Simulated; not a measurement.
# MnI2 (1T sheet): how robust is the cRPA U?

Aim: hold the target of a cRPA run on MnI2 (1T sheet) and move one thing at a time.

Program: an electronic-structure code. Level of theory: constrained RPA on LDA, plane waves, PAW. Results are calculated unless marked as measured.

## (1) The structure

The cell holds 3 atoms: 1 Mn and 2 I. Its edges and angles: a = 3.780 Å, b = 3.780 Å, c = 30.583 Å, α = 90.0°, β = 90.0°, γ = 120.0°. Vacuum lies along c.

The structure was relaxed with LDA. The structure was generated from a model, not taken from a measurement. The runs that relaxed it are not among those shown. The program's search for lower electronic states was switched off, so nothing shows that the state found is the lowest. Spin-orbit coupling is left out unless a step names it. The default PAW set here is soft_2. Its files were made with PBE. The Coulomb interaction is cut off across the vacuum.

## (2) Base: Mn t2g, bands v3 to v1, 6×6×1 mesh, medium accuracy

Constrained RPA screens the interaction with every transition except those inside the target bands, which a later many-body model would treat itself.

File input.yaml:

```yaml
crystal:
  lattice:
    - [0.0, 2.6729483, 2.6729483]
    - [2.6729483, -2.6729483, 0.0]
    - [17.65698339, 17.65698339, -17.65698339]
  atoms:
    - { symbol: Mn, position: [0.0, 0.0, 0.3170311585] }
    - { symbol: I, position: [0.3333333333, 0.6666666667, 0.362400398] }
    - { symbol: I, position: [0.6666666667, 0.3333333333, 0.2716619189] }
  periodic: [true, true, false]
kpoints:
  mp_grid: { grid: [6, 6, 1] }
hamiltonian:
  xc: lda
scf:
  occupations: { method: gaussian, width: 0.08 }
  n_extra_bands: 19
  max_iter: 150
  lower_state_search: "off"
output:
  crpa:
    kmesh: [6, 6, 1]
    target_bands: [v3, v1]
    projections: [{ species: Mn, l: d, shell: 3, orbitals: [dxz, dyz, dxy] }]
  local_orbitals:
    kmesh: [12, 12, 1]
    orbitals: [{ species: Mn, l: d, shell: 3, orbitals: [dxz, dyz, dxy] }]
    window: { bands: [v3, v1] }
    seedname: lo
```

The run is started by

```sh
$ dft run input.yaml --threads 4 --pin off --max-ram 14745MiB --backend cpu --events-out ev --progress --plain --runs-dir out
```

Numbers of over 12 decimals in the logs are rounded to 6 here.

What it wrote:

```text
scf.n_extra_bands = 19 over 25 filled bands (N_el = 49.0): the run solves 44 bands
Engine: dft, aarch64-unknown-linux-gnu
Pseudopotentials: kind: paw
Pseudopotential: Mn, paw, valence charge 15, recommended cutoff 420 eV (normal), Mn.paw
Pseudopotential: I, paw, valence charge 17, recommended cutoff 420 eV (normal), I.paw
Functional definition: SPW92
  exchange = slater_x
  correlation = pw_c
Crystal: 3 atoms, lattice volume = 378.459 Å³
Basis set: ecut = 420 eV, 7375 PW (Γ)
Bands: 44, of which v1, the nominal top of the filled ones, is band 25 counted from 1 (24 counted from 0)
Symmetry: 12 space group operations
Space group: P-3m1 (ITA 164), of the structure as read, at distance tolerance 7.2e-5 Å
k-points: 7 of 36
Non-local potential: Mn, projectors of the file, l = 0: 3, l = 1: 2, l = 2: 3, l = 3: 1
Non-local potential: I, projectors of the file, l = 0: 2, l = 1: 2, l = 2: 2, l = 3: 2
PAW form: soft (Blöchl's): semilocal exchange-correlation on the pseudo side does not see the compensation charge
PAW frozen core: Mn, regenerated for the run's functional, and the local potential with it (the file was generated under x = pbe(κ = 0.804, μ = 0.219515), c = pbe(β = 0.066725))
PAW frozen core: I, regenerated for the run's functional, and the local potential with it (the file was generated under x = pbe(κ = 0.804, μ = 0.219515), c = pbe(β = 0.066725))
PAW one-centre angular grid: Mn, 590 points (default); XC on 64 Gauss nodes
PAW one-centre angular grid: I, 590 points (default); XC on 64 Gauss nodes
Initial density: superposition of atomic densities (neutral atoms: chi_scale 0, normalization atom), corrected by the library's trained network
Initial wavefunctions: pseudopotential atomic-orbital guess
Functional: x = slater, c = lda
SCF iter   1: F=—  HF=-18552.465857 eV  |F-HF|=—  |Δ(HF+E_count)|=         —  Δρ=1.10e-2  dr2=1.26e-1  ethr=1.77e-3  ⟨swp⟩=12.4  Hψ=2150  notcnv=0  defer=57
preconditioner: auto → LDOS  [insulator: Δε(μ)=0.092 eV  Ē_g=11.784 eV  σ=0.080 eV  W_gap=0.58  n_scr=36 (ndim 8)  ℏωp=8.7 eV  f_vac=0.778  D(μ)=7.57/eV (n_scr^D=18)  ε∞_Penn≈1.6  β→1.0]
SCF iter   2: F=—  HF=-18552.613389 eV  |F-HF|=—  |Δ(HF+E_count)|=   1.48e-1  Δρ=2.53e-2  dr2=6.81e-1  ethr=2.58e-4  ⟨swp⟩=3.0  Hψ=641  notcnv=0  defer=90  recentre
SCF iter   3: F=—  HF=-18552.432852 eV  |F-HF|=—  |Δ(HF+E_count)|=   1.81e-1  Δρ=2.77e-3  dr2=1.11e-2  ethr=2.58e-4  ⟨swp⟩=2.4  Hψ=447  notcnv=0  defer=90
SCF iter   4: F=—  HF=-18552.430929 eV  |F-HF|=—  |Δ(HF+E_count)|=   1.92e-3  Δρ=6.83e-4  dr2=2.60e-3  ethr=2.26e-5  ⟨swp⟩=3.1  Hψ=527  notcnv=0  defer=90
SCF iter   5: F=—  HF=-18552.430854 eV  |F-HF|=—  |Δ(HF+E_count)|=   7.49e-5  Δρ=6.26e-4  dr2=1.72e-3  ethr=5.31e-6  ⟨swp⟩=3.4  Hψ=385  notcnv=0  defer=90
[...]
SCF iter  10: F=—  HF=-18552.430802 eV  |F-HF|=—  |Δ(HF+E_count)|=  9.02e-10  Δρ=6.65e-6  dr2=1.93e-7  ethr=2.04e-10  ⟨swp⟩=23.4  Hψ=2526  notcnv=0
SCF iter  11: F=-18552.430802 eV  HF=-18552.430802 eV  |F-HF|=4.57e-9  |Δ(HF+E_count)|=   1.31e-8  Δρ=1.80e-6  dr2=7.83e-9  ethr=2.04e-10  ⟨swp⟩=4.1  Hψ=886  notcnv=0
SCF 1 converged in 11 iterations: F = -18552.430802 eV  dr2 = 7.83e-9
[...]
NSCF: frozen V_eff on 22 k-points
NSCF: frozen V_eff on 7 k-points
[...]
cRPA screening: q 1/36
cRPA screening: q 2/36
cRPA screening: q 8/36 (q-point 3)
cRPA screening: q 14/36 (q-point 4)
cRPA screening: q 17/36 (q-point 8)
cRPA screening: q 23/36 (q-point 9)
cRPA screening: q 35/36 (q-point 15)
SCF converged after 11 iterations
Free energy (F): -18552.430802 eV
Harris-Foulkes:  -18552.430802 eV  (|F-HF|=4.57e-9)
Internal energy: -18552.387142 eV  (E = F + TS)
E sigma→0 (E₀):  -18552.408972 eV
Entropy (-TS):   -0.043661 eV (-14.554 meV/atom)
Fermi energy:    -4.330507 eV
--- Per-component energies (eV) ---
  E_band       = -1678.243862
  E_kinetic    = 693.992403
  E_local      = -114389.007493  (includes V_loc(G=0)·N_el)
  E_nonlocal   = 77.657750
  E_hartree    = 56743.891258
  E_xc         = -369.493760
  E_vxc        = -405.249932  (∫ρ·V_xc dr)
  E_paw        = -10565.299008  (= ΣΔE_a)
  E_vpaw       = -1143.435103  (= ΣTr[D̂ρ^β])
  E_aug_tail   = 0.000130  (compensation charges beyond the density's cutoff)
  E_ewald      = 49253.925194
  E_core_change = 1.946383  (= ΣΔE_core)
  E_smearing   = -0.043661  (= −TS)
  E_closure    = -0.000000  (closes the sum)
  Σ components = -18552.430802   (vs F -18552.430802, Δ=0.00e0)
--- Band table (eV; the first three rows and the last of 7) ---
  k-point 0: bands = [... 21 lower, -5.8165, -5.0462, -5.0462, -4.5969, -2.5552, -2.5552, -0.9528, -0.6573, ... 15 higher]
  k-point 1: bands = [... 21 lower, -6.4306, -4.9757, -4.5264, -4.3060, -3.3999, -2.8322, -0.4298, -0.1792, ... 15 higher]
  k-point 2: bands = [... 21 lower, -6.9511, -5.1200, -4.4199, -4.3195, -3.2222, -2.8873, -0.8314, 0.4917, ... 15 higher]
  k-point 6: bands = [... 21 lower, -7.7262, -4.8768, -4.3179, -4.3179, -3.3783, -3.3783, 0.2061, 1.5335, ... 15 higher]
  the weakly bound empty levels are not read free of the cell's end (no_gap_told)
--- cRPA (band scheme, projected local orbitals): target bands 23..25 (1-based), 3 Wannier function(s), 6×6×1 mesh, 50 bands' worth read of 55 solved, ecut_chi 136.0 eV, v(q+G=0) probe_charge, pair densities all_electron ---
  χ-basis size per q: N_G = 1342..1415
  window electrons = 5.0000, filled by tetrahedron_uncorrected; constrained ε̄⁻¹(q = 0, 0) head = 0.510925; min gauge Gram eig = 0.7285
  Kanamori averages over each shell's own Wannier functions (sites counted from 0, functions from 1):
    Site 0, 3D, 3 of 5 d orbitals (Wannier functions 1, 2, 3; wannier90's mr 2, 3, 5):
      screened: U = 2.3437 eV, U' = 1.5962 eV, J = 0.3518 eV
      screened, to within: U = 3.6e-3 eV, U' = 3.6e-3 eV, J = 7.2e-4 eV
      bare: V = 15.8902 eV, V' = 14.7541 eV, J = 0.5433 eV
  Hermiticity witness max|P − P†| over intra, direct and exchange elements: 5.33e-15 eV (screened), 3.02e-17 eV (bare)
  Reality witness max|Im| over intra, direct and exchange elements: 7.26e-17 eV (screened), 7.29e-17 eV (bare)
```

The job ended after 4.9 min (4 threads of Arm Neoverse V2, shared host; peak memory 2.1 GiB; 19 min of CPU time).

Numbers from this step:

* U: 2.344 eV
* U prime (inter-orbital): 1.596 eV
* J: 0.3518 eV
* bare V: 15.89 eV
* bare J: 0.5433 eV
* stated bound on U: 0.003535 eV
* U over bare V: 0.1475
* electrons in the window: 5.000
* head of the constrained inverse dielectric matrix: 0.5109
* least eigenvalue of the projection's overlap: 0.7285
* target functions: 3
* bands in the sums: 50
* r.m.s. miss of the model bands: 0.002878 eV
* width of the target bands: 0.9250 eV
* weight of the projected orbitals in the window: 0.8910

On the Mn t2g shell, screening brings the on-site interaction from 15.9 eV down to U = 2.34 eV.

## (3) Changed: 3×3×1 mesh

input.yaml, as its differences from that of step 2:

```diff
@@ -21,9 +21,4 @@
   crpa:
-    kmesh: [6, 6, 1]
+    kmesh: [3, 3, 1]
     target_bands: [v3, v1]
     projections: [{ species: Mn, l: d, shell: 3, orbitals: [dxz, dyz, dxy] }]
-  local_orbitals:
-    kmesh: [12, 12, 1]
-    orbitals: [{ species: Mn, l: d, shell: 3, orbitals: [dxz, dyz, dxy] }]
-    window: { bands: [v3, v1] }
-    seedname: lo
```

What it wrote:

```text
[...]
Crystal: 3 atoms, lattice volume = 378.459 Å³
Basis set: ecut = 420 eV, 7375 PW (Γ)
Bands: 44, of which v1, the nominal top of the filled ones, is band 25 counted from 1 (24 counted from 0)
Symmetry: 12 space group operations
[...]
k-points: 7 of 36
[...]
SCF iter   1: F=—  HF=-18552.465857 eV  |F-HF|=—  |Δ(HF+E_count)|=         —  Δρ=1.10e-2  dr2=1.26e-1  ethr=1.77e-3  ⟨swp⟩=12.4  Hψ=2150  notcnv=0  defer=57
[...]
SCF iter  11: F=-18552.430802 eV  HF=-18552.430802 eV  |F-HF|=4.57e-9  |Δ(HF+E_count)|=   1.31e-8  Δρ=1.80e-6  dr2=7.83e-9  ethr=2.04e-10  ⟨swp⟩=4.1  Hψ=886  notcnv=0
SCF 1 converged in 11 iterations: F = -18552.430802 eV  dr2 = 7.83e-9
[...]
NSCF: frozen V_eff on 3 k-points
[...]
cRPA screening: q 1/9
cRPA screening: q 2/9
cRPA screening: q 8/9 (q-point 5)
SCF converged after 11 iterations
Free energy (F): -18552.430802 eV
[...]
Internal energy: -18552.387142 eV  (E = F + TS)
E sigma→0 (E₀):  -18552.408972 eV
Entropy (-TS):   -0.043661 eV (-14.554 meV/atom)
Fermi energy:    -4.330507 eV
[...]
--- Band table (eV; the first three rows and the last of 7) ---
  k-point 0: bands = [... 21 lower, -5.8165, -5.0462, -5.0462, -4.5969, -2.5552, -2.5552, -0.9528, -0.6573, ... 15 higher]
  k-point 1: bands = [... 21 lower, -6.4306, -4.9757, -4.5264, -4.3060, -3.3999, -2.8322, -0.4298, -0.1792, ... 15 higher]
  k-point 2: bands = [... 21 lower, -6.9511, -5.1200, -4.4199, -4.3195, -3.2222, -2.8873, -0.8314, 0.4917, ... 15 higher]
  k-point 6: bands = [... 21 lower, -7.7262, -4.8768, -4.3179, -4.3179, -3.3783, -3.3783, 0.2061, 1.5335, ... 15 higher]
  the weakly bound empty levels are not read free of the cell's end (no_gap_told)
[...]
χ-basis size per q: N_G = 1354..1415
[...]
Site 0, 3D, 3 of 5 d orbitals (Wannier functions 1, 2, 3; wannier90's mr 2, 3, 5):
      screened: U = 2.5938 eV, U' = 1.8128 eV, J = 0.3670 eV
      screened, to within: U = 4.4e-3 eV, U' = 4.4e-3 eV, J = 7.7e-4 eV
      bare: V = 16.3017 eV, V' = 15.1393 eV, J = 0.5544 eV
[...]
```

Run time: 65 s. Hardware: 4 threads; peak memory 1.9 GiB.

Numbers from this step:

```yaml
u: 2.594 eV
u_prime_inter_orbital: 1.813 eV
j: 0.3670 eV
bare_v: 16.30 eV
bare_j: 0.5544 eV
stated_bound_on_u: 0.004325 eV
u_over_bare_v: 0.1591
electrons_in_the_window: 5.000
head_of_the_constrained_inverse_dielectric_matrix: 0.5105
least_eigenvalue_of_the_projection_s_overlap: 0.7610
target_functions: 3
bands_in_the_sums: 50
width_of_the_target_bands: 0.9250 eV
weight_of_the_projected_orbitals_in_the_window: 0.8910
```

On the Mn t2g shell, screening brings the on-site interaction from 16.3 eV down to U = 2.59 eV.

## (4) Changed: smooth pair densities

input.yaml, as its differences from that of step 3:

```diff
@@ -21,4 +21,5 @@
   crpa:
-    kmesh: [3, 3, 1]
+    kmesh: [6, 6, 1]
     target_bands: [v3, v1]
     projections: [{ species: Mn, l: d, shell: 3, orbitals: [dxz, dyz, dxy] }]
+    pair_densities: pseudo
```

What it wrote:

```text
[...]
Crystal: 3 atoms, lattice volume = 378.459 Å³
Basis set: ecut = 420 eV, 7375 PW (Γ)
Bands: 44, of which v1, the nominal top of the filled ones, is band 25 counted from 1 (24 counted from 0)
Symmetry: 12 space group operations
[...]
k-points: 7 of 36
[...]
the weakly bound empty levels are not read free of the cell's end (no_gap_told)
[...]
χ-basis size per q: N_G = 1342..1415
[...]
Site 0, 3D, 3 of 5 d orbitals (Wannier functions 1, 2, 3; wannier90's mr 2, 3, 5):
      screened: U = 2.3637 eV, U' = 1.5909 eV, J = 0.3628 eV
      screened, to within: U = 2.2e-3 eV, U' = 2.2e-3 eV, J = 4.2e-4 eV
      screened, sum over states alone: U = 2.5988 eV, U' = 1.6024 eV, J = 0.4603 eV
      bare: V = 15.8902 eV, V' = 14.7541 eV, J = 0.5433 eV
[...]
[key lines of the parts left out:]
SCF converged after 11 iterations
Free energy (F): -18552.430802 eV
Fermi energy:    -4.330507 eV
```

Wall time 4.4 min (4 threads); peak memory 2 GiB.

This step gave:

* U: 2.364 eV
* U prime (inter-orbital): 1.591 eV
* J: 0.3628 eV
* bare V: 15.89 eV
* bare J: 0.5433 eV
* stated bound on U: 0.002155 eV
* U over bare V: 0.1488
* electrons in the window: 5.000
* head of the constrained inverse dielectric matrix: 0.5111
* least eigenvalue of the projection's overlap: 0.7285
* target functions: 3
* bands in the sums: 50
* width of the target bands: 0.9250 eV
* weight of the projected orbitals in the window: 0.8910

On the Mn t2g shell, screening brings the on-site interaction from 15.9 eV down to U = 2.36 eV.

## (5) Changed: sums over states

input.yaml, as its differences from that of step 4:

```diff
@@ -24,2 +24,4 @@
     projections: [{ species: Mn, l: d, shell: 3, orbitals: [dxz, dyz, dxy] }]
-    pair_densities: pseudo
+    accuracy: sum_over_states
+    n_empty_bands: 100
+    ecut_chi: 250
```

What it wrote:

```text
[...]
Crystal: 3 atoms, lattice volume = 378.459 Å³
Basis set: ecut = 420 eV, 7375 PW (Γ)
Bands: 44, of which v1, the nominal top of the filled ones, is band 25 counted from 1 (24 counted from 0)
Symmetry: 12 space group operations
[...]
k-points: 7 of 36
[...]
χ-basis size per q: N_G = 3355..3453
[...]
U and J over all bands: no bound (output.crpa.accuracy: sum_over_states); those below are of the sums over the bands read on the sphere of ecut_chi, with what the atoms add
[...]
Site 0, 3D, 3 of 5 d orbitals (Wannier functions 1, 2, 3; wannier90's mr 2, 3, 5):
      screened: U = 2.4135 eV, U' = 1.5523 eV, J = 0.3922 eV
      bare: V = 15.8902 eV, V' = 14.7541 eV, J = 0.5433 eV
[...]
[key lines of the parts left out:]
SCF converged after 11 iterations
Free energy (F): -18552.430802 eV
Fermi energy:    -4.330507 eV
```

It took 79 s on 4 threads; peak memory 1.8 GiB.

This variant gives U = 2.41 eV against 2.34 eV. It is a finite sum over empty states with no bound on its error and stays out of the table below.

(Part 1 of 2 ends here.)

[Paths, hosts, dates, memory and timing lines, banners, echoed tables and standing remarks are left out of the program output.]

[Logs are printed without paths, hosts, clocks, repeated set-up lines and the standing remarks that a program may print on its own settings, such as how far it seeks lower states.]

[Runs of the session that timed out or met a known fault of the program may be left out.]

[Hosts, paths, dates, database ids (printed as entryN), source tags and the programs' standing remarks are cut or masked in the printed files.]
